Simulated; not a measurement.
# MgTiS3 in P4/mbm, a phase reached by a soft mode: a soft mode frozen in

Wanted: the energy along a soft mode of MgTiS3 in P4/mbm, a phase reached by a soft mode and the structure at the end.

Program: an electronic-structure code. Level of theory: DFT PBE, scalar-relativistic, plane waves, PAW; PAW set soft_1. Results are calculated unless marked as measured.

The structure was built from a prototype and need not be the compound's stable phase.

**1. Starting point**

The structure is tetragonal, space group P4/mbm (No. 127). Conventional cell: a = 6.520 Å, b = 6.520 Å, c = 4.598 Å, α = 90.00°, β = 90.00°, γ = 90.00°. Mg has 4 S at 2.73 Å nearest. Ti has 6 S at 2.30 to 2.45 Å nearest. Nearest to S lie 2 Ti at 2.45 Å and 2 Mg at 2.73 Å. S has 2 Ti at 2.30 Å nearest. Farther neighbours and most contacts between anions are not listed.

**2. Zone-centre response**

This phase was reached earlier by freezing in an unstable mode of a structure of higher symmetry and relaxing. Its zone-centre modes can show that it is still unstable.

Input file input.yaml:

```yaml
crystal:
  lattice:
    - [6.5197936479, 0.0, 0.0]
    - [0.0, 6.5197936479, 0.0]
    - [0.0, 0.0, 4.5982480715]
  atoms:
    - { symbol: Mg, position: [0.5, 0.0, 0.0] }
    - { symbol: Mg, position: [0.0, 0.5, 0.0] }
    - { symbol: Ti, position: [0.0, 0.0, 0.5] }
    - { symbol: Ti, position: [0.5, 0.5, 0.5] }
    - { symbol: S, position: [0.8409403728, 0.3409403728, 0.5] }
    - { symbol: S, position: [0.1590596272, 0.6590596272, 0.5] }
    - { symbol: S, position: [0.3409403728, 0.1590596272, 0.5] }
    - { symbol: S, position: [0.6590596272, 0.8409403728, 0.5] }
    - { symbol: S, position: [0.0, 0.0, 0.0] }
    - { symbol: S, position: [0.5, 0.5, 0.0] }
kpoints:
  mp_grid: { grid: [6, 6, 8] }
hamiltonian:
  xc: pbe
  pseudopotentials: { kind: paw, paw: { folder: soft_1 } }
scf:
  occupations: { method: methfessel_paxton, width: 0.2 }
output:
  eigenvalues: true
phonons:
  method: dfpt
```

Launch:

```console
dft run input.yaml --threads 4 --pin off --max-ram 16384MiB --backend cpu --events-out ev --progress --plain --runs-dir out
```

Numbers of over 12 decimals in the logs are rounded to 6 here.

The log of the run:

```text
zone centre: on kpoints.mp_grid the ground state, and the responses unless they are solved on pairs of k-points, stand on 100 of the mesh's 288 k-points, reduced under 2 symmetry operations, with k and −k counted as one. Each operation leaves every solved displacement unchanged or reverses it
Engine: dft, aarch64-unknown-linux-gnu
Pseudopotentials: kind: paw
Pseudopotential: Mg, paw, valence charge 10, recommended cutoff 420 eV (normal), soft_1/Mg.paw
Pseudopotential: Ti, paw, valence charge 12, recommended cutoff 420 eV (normal), soft_1/Ti.paw
Pseudopotential: S, paw, valence charge 6, recommended cutoff 420 eV (normal), soft_1/S.paw
Functional definition: PBE
  parameter kappa = 0.804
  parameter beta = 0.066725
  exchange = pbe_x(kappa = kappa, mu = beta*pi^2/3)
  correlation = pbe_c(beta = beta)
Crystal: 10 atoms, lattice volume = 195.461 Å³
Basis set: ecut = 420 eV, 3859 PW (Γ), exchange–correlation on 96×96×64 points (8 copies of the dense FFT grid, shifted against one another)
Bands: 50, of which v1, the nominal top of the filled ones, is band 40 counted from 1 (39 counted from 0)
Symmetry: 16 space group operations
k-points: 100 of 288 (irreducible under 2 space group operations, time reversal used)
Non-local potential: Mg, projectors of the file, l = 0: 3, l = 1: 2, l = 2: 1
Non-local potential: Ti, projectors of the file, l = 0: 3, l = 1: 2, l = 2: 3, l = 3: 1
Non-local potential: S, projectors of the file, l = 0: 2, l = 1: 2, l = 2: 1
PAW form: soft (Blöchl's): semilocal exchange-correlation on the pseudo side does not see the compensation charge
PAW one-centre angular grid: Mg, 110 points (default); XC on 64 Gauss nodes
PAW one-centre angular grid: Ti, 590 points (default); XC on 64 Gauss nodes
PAW one-centre angular grid: S, 110 points (default); XC on 64 Gauss nodes
Initial density: superposition of atomic densities (chi_scale 0.1, normalization cell, long waves kept (reshape's long-wave potential 0.00 eV rms))
Initial wavefunctions: pseudopotential atomic-orbital guess
Functional: x = pbe(κ = 0.804, μ = 0.219515), c = pbe(β = 0.066725)
SCF iter   1: F=—  HF=-14271.158825 eV  |F-HF|=—  |Δ(HF+E_count)|=         —  Δρ=5.55e-2  dr2=1.21e1  ethr=3.10e-3  ⟨swp⟩=6.3  Hψ=21011  notcnv=0
preconditioner: auto → Kerker (q_TF=auto, 2.351 Å⁻¹)  [metal: Δε(μ)=0.016 eV  Ē_g=6.739 eV  σ=0.200 eV  W_gap=0.07  n_scr=38 (ndim 8)  ℏωp=18.4 eV  f_vac=0.000  D(μ)=2.54/eV (n_scr^D=10)]
SCF iter   2: F=—  HF=-14270.183357 eV  |F-HF|=—  |Δ(HF+E_count)|=   9.75e-1  S|Δr|=    0.00e0  Δρ=2.95e-2  dr2=3.92e0  ethr=3.10e-3  ⟨swp⟩=2.0  Hψ=6491  notcnv=0  defer=171
SCF iter   3: F=—  HF=-14269.706102 eV  |F-HF|=—  |Δ(HF+E_count)|=   4.77e-1  S|Δr|=    0.00e0  Δρ=5.94e-3  dr2=2.06e-1  ethr=3.10e-3  ⟨swp⟩=2.9  Hψ=8614  notcnv=0  defer=181
SCF iter   4: F=—  HF=-14269.689080 eV  |F-HF|=—  |Δ(HF+E_count)|=   1.70e-2  S|Δr|=    0.00e0  Δρ=2.25e-3  dr2=2.29e-2  ethr=2.58e-4  ⟨swp⟩=2.2  Hψ=7559  notcnv=0  defer=184
SCF iter   5: F=—  HF=-14269.688571 eV  |F-HF|=—  |Δ(HF+E_count)|=   5.08e-4  S|Δr|=    0.00e0  Δρ=6.70e-4  dr2=1.24e-3  ethr=2.86e-5  ⟨swp⟩=2.0  Hψ=6758  notcnv=0  defer=184
SCF iter   6: F=—  HF=-14269.688798 eV  |F-HF|=—  |Δ(HF+E_count)|=   2.27e-4  S|Δr|=    0.00e0  Δρ=1.85e-4  dr2=1.07e-4  ethr=1.55e-6  ⟨swp⟩=2.0  Hψ=7251  notcnv=0  defer=184
SCF iter   7: F=—  HF=-14269.688843 eV  |F-HF|=—  |Δ(HF+E_count)|=   4.54e-5  S|Δr|=    0.00e0  Δρ=5.48e-5  dr2=8.93e-6  ethr=1.34e-7  ⟨swp⟩=2.0  Hψ=7344  notcnv=0  defer=184
SCF iter   8: F=—  HF=-14269.688847 eV  |F-HF|=—  |Δ(HF+E_count)|=   3.34e-6  S|Δr|=    0.00e0  Δρ=1.76e-5  dr2=8.97e-7  ethr=1.12e-8  ⟨swp⟩=2.0  Hψ=7355  notcnv=0  defer=184
SCF iter   9: F=—  HF=-14269.688846 eV  |F-HF|=—  |Δ(HF+E_count)|=   4.25e-7  S|Δr|=    0.00e0  Δρ=5.31e-6  dr2=9.04e-8  ethr=1.12e-9  ⟨swp⟩=2.0  Hψ=8830  notcnv=0  defer=184
SCF iter  10: F=—  HF=-14269.688846 eV  |F-HF|=—  |Δ(HF+E_count)|=   3.09e-8  S|Δr|=    0.00e0  Δρ=2.01e-6  dr2=9.72e-9  ethr=1.13e-10  ⟨swp⟩=2.0  Hψ=8743  notcnv=0  defer=184
SCF iter  11: F=—  HF=-14269.688846 eV  |F-HF|=—  |Δ(HF+E_count)|=   3.00e-9  S|Δr|=    0.00e0  Δρ=5.56e-7  dr2=8.37e-10  ethr=1.21e-11  ⟨swp⟩=2.0  Hψ=8662  notcnv=0  defer=184
SCF iter  12: F=—  HF=-14269.688846 eV  |F-HF|=—  |Δ(HF+E_count)|=  6.26e-10  S|Δr|=    0.00e0  Δρ=1.62e-7  dr2=5.32e-11  ethr=1.05e-12  ⟨swp⟩=2.0  Hψ=8443  notcnv=0  defer=184
SCF iter  13: F=-14269.688846 eV  HF=-14269.688846 eV  |F-HF|=3.64e-12  |Δ(HF+E_count)|=  5.46e-11  S|Δr|=    0.00e0  Δρ=4.55e-8  dr2=4.28e-12  ethr=1.00e-12  ⟨swp⟩=13.6  Hψ=27803  notcnv=0
SCF 1 converged in 13 iterations: F = -14269.688846 eV  dr2 = 4.28e-12
  greatest PAW one-centre occupation: 1.000 electrons in one spin orbital (limit 2), on the Mg atom at site 1 (counted from 0), in its partial waves of l = 0
DFPT response loops at Γ: preconditioner auto → Kerker (q_TF=auto, 2.351 Å⁻¹) (partly filled bands, converged f_vac=0.000); β = 1.00, the filter's whole step (`scf.mixing.beta` (0.50) is not read by the response loops under this deck's `scf.mixing.preconditioner`; to damp them name `kerker` or `kerker_dos`, under which they read `scf.mixing.beta`, and type it under 1.00, their step now; both keys bind the ground state too); Broyden in place of MSR1
SCF converged after 13 iterations
Stability not checked: this state was not tested for a lower state beside it, because cold or Methfessel-Paxton smearing, or corrected tetrahedra, fill the levels in a way that the test cannot read (fill_not_monotonic; see scf.lower_state_search)
Free energy (F): -14269.688846 eV
Harris-Foulkes:  -14269.688846 eV  (|F-HF|=3.64e-12)
Internal energy: -14269.689874 eV  (E = F + TS)
E sigma→0 (E₀):  -14269.689103 eV
Entropy (-TS):   0.001028 eV (0.103 meV/atom)
Fermi energy:    7.342303 eV
Step filling:    the computed levels leave a gap of 0.0210 eV = 0.1 smearing widths at the electron count; against every level under it full and every level over it empty, smearing changes F+E_penalty+E_count by -0.985 meV and its σ→0 estimate by -1.242 meV
--- Per-component energies (eV) ---
  E_band       = -1133.440620
  E_kinetic    = 1335.007490
  E_local      = -6561.387000  (includes V_loc(G=0)·N_el)
  E_nonlocal   = 715.084741
  E_hartree    = 2364.895078
  E_xc         = -820.418886
  E_vxc        = -857.728088  (∫ρ·V_xc dr)
  E_paw        = -6337.805501  (= ΣΔE_a)
  E_vpaw       = -494.207395  (= ΣTr[D̂ρ^β])
  E_aug_tail   = -0.000471  (compensation charges beyond the density's cutoff)
  E_ewald      = -4965.065324
  E_smearing   = 0.001028  (= −TS)
  E_closure    = 0.000000  (closes the sum)
  Σ components = -14269.688846   (vs F -14269.688846, Δ=0.00e0)
--- Band table (eV; the first three rows and the last of 100) ---
  k-point 0: bands = [... 36 lower, 6.2660, 6.2660, 7.2681, 7.2681, 7.3947, 7.3947, 7.7704, 7.9881, ... 6 higher]
  k-point 1: bands = [... 36 lower, 5.8404, 5.8404, 7.3815, 7.3815, 7.7773, 7.7947, 7.7947, 8.0024, ... 6 higher]
  k-point 2: bands = [... 36 lower, 6.5341, 6.5341, 7.4127, 7.4127, 7.7942, 8.0257, 8.5413, 8.5413, ... 6 higher]
  k-point 99: bands = [... 36 lower, 5.6929, 5.6929, 6.3794, 6.3794, 8.5905, 8.5905, 8.9367, 8.9367, ... 6 higher]
--- Phonons (Γ-DFPT): 8 representative perturbations + reference, on 100 of 288 k-points (Σ response iterations 24) ---
  k mesh reduced under 2 symmetry operations, with k and −k counted as one. Each operation leaves every solved displacement unchanged or reverses it
  ASR residual: 1.189e-4 → 0.000e0 eV/Å²; symmetrization residual: 1.657e-5 eV/Å²
  ASR residual per site (eV/Å²): 1.94e-5 1.94e-5 1.05e-4 1.05e-4 3.46e-5 3.46e-5 3.46e-5 3.46e-5 1.19e-4 1.19e-4
  Γ frequencies (cm⁻¹): -121.76 -121.76 -88.54 -68.83 -68.83 -36.34 0.00 0.00 0.00 35.69 35.69 59.66 122.83 122.83 129.32 129.32 157.36 176.12 176.12 177.38 238.77 238.77 241.44 272.60 275.39 275.39 282.69 356.58 383.43 384.33
  non-analytic LO–TO correction: not included (Born effective charges unavailable; polar crystals: no LO–TO splitting at Γ)
```

It took 4.5 min on 4 threads of Arm Neoverse V1, shared host; peak memory 3.1 GiB.

The column dr2 measures how far the density is from self-consistency, as an energy; F and HF (Harris–Foulkes) agree once it is small.

Numbers from this step:

* volume per atom: 19.55 Å³
* gap on the k-mesh: 0 eV
* sum-rule residual before enforcement: 1.19e-4 eV/Å²
* point group: 4/mmm
* highest optical mode at the zone centre (no LO-TO term): 384.3 cm⁻¹
* lowest optical zone-centre mode: -121.8 cm⁻¹

Patterns of degenerate modes are one choice out of their space. The modes at Γ (shares of kinetic energy by element, %) (negative means imaginary):

```csv
mode,frequency (cm⁻¹),symmetry,Mg %,Ti %,S %
1,-121.8,Eu,42,1,57
2,-121.8,Eu,42,1,57
3,-88.5,A2u,7,60,34
4,-68.8,Eu,63,2,34
5,-68.8,Eu,63,2,34
6,-36.3,A1u,0,85,15
7,0.0,acoustic,14,28,57
8,0.0,acoustic,14,28,57
9,0.0,acoustic,14,28,57
10,35.7,Eu,48,23,29
11,35.7,Eu,48,23,29
12,59.7,B1u,38,0,62
13,122.8,Eu,15,38,47
14,122.8,Eu,15,38,47
15,129.3,Eg,0,0,100
16,129.3,Eg,0,0,100
17,157.4,A2u,79,0,21
18,176.1,Eu,9,15,77
19,176.1,Eu,9,15,77
20,177.4,B1u,62,0,38
21,238.8,Eu,9,83,8
22,238.8,Eu,9,83,8
23,241.4,A1g,0,0,100
24,272.6,B2g,0,0,100
25,275.4,Eu,1,8,91
26,275.4,Eu,1,8,91
27,282.7,B1g,0,0,100
28,356.6,A2g,0,0,100
29,383.4,A1u,0,15,85
30,384.3,A2u,0,12,88
```

Displacements in mode 1 (-121.8 cm⁻¹), the largest set to 1:
```
Mg1  0.00 -0.21  0.00
Mg2  0.98 -1.00  0.00
Ti3  0.06 -0.12  0.00
Ti4  0.10 -0.09  0.00
S5  -0.19  0.17  0.00
S6  -0.19  0.17  0.00
S7   0.15 -0.11  0.00
S8   0.15 -0.11  0.00
S9   0.06  0.97  0.00
S10 -0.96  0.14  0.00
```

Displacements in mode 26 (275.4 cm⁻¹), the largest set to 1:
```
Mg1 -0.15 -0.03  0.00
Mg2  0.15 -0.01  0.00
Ti3  0.05 -0.43  0.00
Ti4 -0.10 -0.42  0.00
S5  -0.94  0.52  0.00
S6  -0.94  0.52  0.00
S7   1.00  0.62  0.00
S8   1.00  0.62  0.00
S9  -0.45 -0.47  0.00
S10  0.39 -0.52  0.00
```

Before it was imposed, the acoustic sum rule was missed by 1.2e-4 eV/Å². Small misses are needed for a sound result but don't prove that mesh and cutoff are converged. The lowest optical mode is imaginary, 121.8i cm⁻¹, so the energy falls along it.

**3. The mode frozen in, largest atomic shift 0 Å**

The mode followed lies at Γ with frequency 121.8i cm⁻¹ and is 2-fold degenerate, the softest among the wavevectors solved. At small amplitude the distorted cell has space group no. 26 by a symmetry search on the positions. The undistorted cell that holds it gives the zero of energy on the same k mesh.

Changes to input.yaml since step 2:

```diff
@@ -24,4 +24,4 @@
 output:
+  forces: true
+  stress: true
   eigenvalues: true
-phonons:
-  method: dfpt
```

The log of the run:

```text
[...]
Crystal: 10 atoms, lattice volume = 195.461 Å³
Basis set: ecut = 420 eV, 3859 PW (Γ), exchange–correlation on 90×90×64 points (8 copies of the dense FFT grid, shifted against one another)
Bands: 50, of which v1, the nominal top of the filled ones, is band 40 counted from 1 (39 counted from 0)
Symmetry: 16 space group operations
[...]
k-points: 50 of 288
[...]
k-point 0: bands = [... 36 lower, 6.2660, 6.2660, 7.2681, 7.2681, 7.3946, 7.3946, 7.7703, 7.9881, ... 6 higher]
  k-point 1: bands = [... 36 lower, 5.8404, 5.8404, 7.3815, 7.3815, 7.7773, 7.7947, 7.7947, 8.0024, ... 6 higher]
  k-point 2: bands = [... 36 lower, 6.5341, 6.5341, 7.4126, 7.4126, 7.7942, 8.0257, 8.5413, 8.5413, ... 6 higher]
  k-point 49: bands = [... 36 lower, 5.6929, 5.6929, 6.3794, 6.3794, 8.5904, 8.5904, 8.9367, 8.9367, ... 6 higher]
[key lines of the parts left out:]
SCF converged after 9 iterations
Free energy (F): -14269.688846 eV
Fermi energy:    7.342269 eV
P = ⅓ Tr σ = 0.0050 GPa (0.050 kbar)
```

Run time: 11 s. Hardware: 4 threads; peak memory 0.73 GiB; 41 s of CPU time.

This step gave:

* pressure: 0.005021 GPa
* energy from the undistorted cell: 0 meV/atom

The run ends at a pressure of 0.01 GPa, with forces up to 3.6e-4 eV/Å.

**4. The mode frozen in, largest atomic shift 0.45 Å**

The atoms are moved along the unstable eigenvector, the largest shift by 0.45 Å, with the cell fixed.

input.yaml, the sections that differ from step 3:

```yaml
crystal:
  lattice:
    - [6.5197936479, 0.0, 0.0]
    - [0.0, 6.5197936479, 0.0]
    - [0.0, 0.0, 4.5982480715]
  atoms:
    - { symbol: Mg, position: [0.4463916606, -0.0434739887, 0.0] }
    - { symbol: Mg, position: [-0.0536083394, 0.5434739887, 0.0] }
    - { symbol: Ti, position: [-0.0091572966, 0.0017657795, 0.5] }
    - { symbol: Ti, position: [0.4908427034, 0.4982342205, 0.5] }
    - { symbol: S, position: [0.8434548279, 0.3258354695, 0.5] }
    - { symbol: S, position: [0.1615740823, 0.6439547239, 0.5] }
    - { symbol: S, position: [0.3434548279, 0.1741645305, 0.5] }
    - { symbol: S, position: [0.6615740823, 0.8560452761, 0.5] }
    - { symbol: S, position: [0.0492843465, -0.0453839178, 0.0] }
    - { symbol: S, position: [0.5492843465, 0.5453839178, 0.0] }
# kpoints, hamiltonian, scf, output: as in step 3
```

The log of the run:

```text
[...]
Crystal: 10 atoms, lattice volume = 195.461 Å³
Basis set: ecut = 420 eV, 3859 PW (Γ), exchange–correlation on 90×90×64 points (8 copies of the dense FFT grid, shifted against one another)
Bands: 50, of which v1, the nominal top of the filled ones, is band 40 counted from 1 (39 counted from 0)
Symmetry: 4 space group operations
[...]
k-point 0: bands = [... 36 lower, 5.5461, 5.8062, 7.1780, 7.3033, 7.3274, 7.9431, 8.0755, 8.3064, ... 6 higher]
  k-point 1: bands = [... 36 lower, 5.6677, 5.7309, 7.1931, 7.3241, 7.5846, 7.9158, 7.9824, 8.1334, ... 6 higher]
  k-point 2: bands = [... 36 lower, 5.9618, 6.3915, 7.1944, 7.3562, 7.8201, 7.9275, 8.0630, 8.4006, ... 6 higher]
  k-point 79: bands = [... 36 lower, 5.6639, 5.6639, 6.2788, 6.2788, 8.2926, 8.2926, 8.4805, 8.4805, ... 6 higher]
[key lines of the parts left out:]
SCF converged after 10 iterations
Free energy (F): -14270.144540 eV
Fermi energy:    7.375565 eV
P = ⅓ Tr σ = 0.6504 GPa (6.504 kbar)
```

The job ended after 26 s (4 threads; peak memory 0.83 GiB; 1.7 min of CPU time).

This step gave:

- pressure: 0.6504 GPa
- energy from the undistorted cell: -45.67 meV/atom

The energy, extrapolated to zero smearing, is -45.67 meV/atom against the undistorted cell.

The run ends at a pressure of 0.65 GPa, with forces up to 0.35 eV/Å.

**5. Energy along the mode, all amplitudes (two of the runs are shown above)**

An imaginary frequency means negative curvature, so the energy should fall and then rise again as anharmonic terms take over.

This step gave:

| Property | Result |
| --- | --- |
| depth at the lowest point sampled | 45.67 meV/atom |
| largest atomic shift at that point | 0.45 Å |

The energy from the parent by largest atomic shift:

| largest atomic shift (Å) | energy from the parent (meV/atom) |
| --- | --- |
| 0.000 | 0 |
| 0.040 | -0.512 |
| 0.080 | -2.05 |
| 0.140 | -6.25 |
| 0.220 | -15.0 |
| 0.320 | -29.1 |
| 0.450 | -45.7 |
| 0.600 | -38.5 |

Displacement at unit largest shift by atom:

```csv
atom,x (Å),y (Å),z (Å),size
Mg1,-0.78,-0.63,0.00,1.00
Mg2,-0.78,0.63,0.00,1.00
Ti3,-0.13,0.03,0.00,0.14
Ti4,-0.13,-0.03,0.00,0.14
S5,0.04,-0.22,0.00,0.22
S6,0.04,-0.22,0.00,0.22
S7,0.04,0.22,0.00,0.22
S8,0.04,0.22,0.00,0.22
S9,0.71,-0.66,0.00,0.97
S10,0.71,0.66,0.00,0.97
```

The lowest of the steps tried is at 0.45 Å, 45.7 meV/atom below the parent; the bottom of the well need not coincide with a step.

[end of part 1 of 3]

[Logs are printed without paths, hosts, clocks, repeated set-up lines and the standing remarks that a program may print on its own settings, such as how far it seeks lower states.]

[Hosts, paths, dates, database ids (printed as entryN), source tags and the programs' standing remarks are cut or masked in the printed files.]
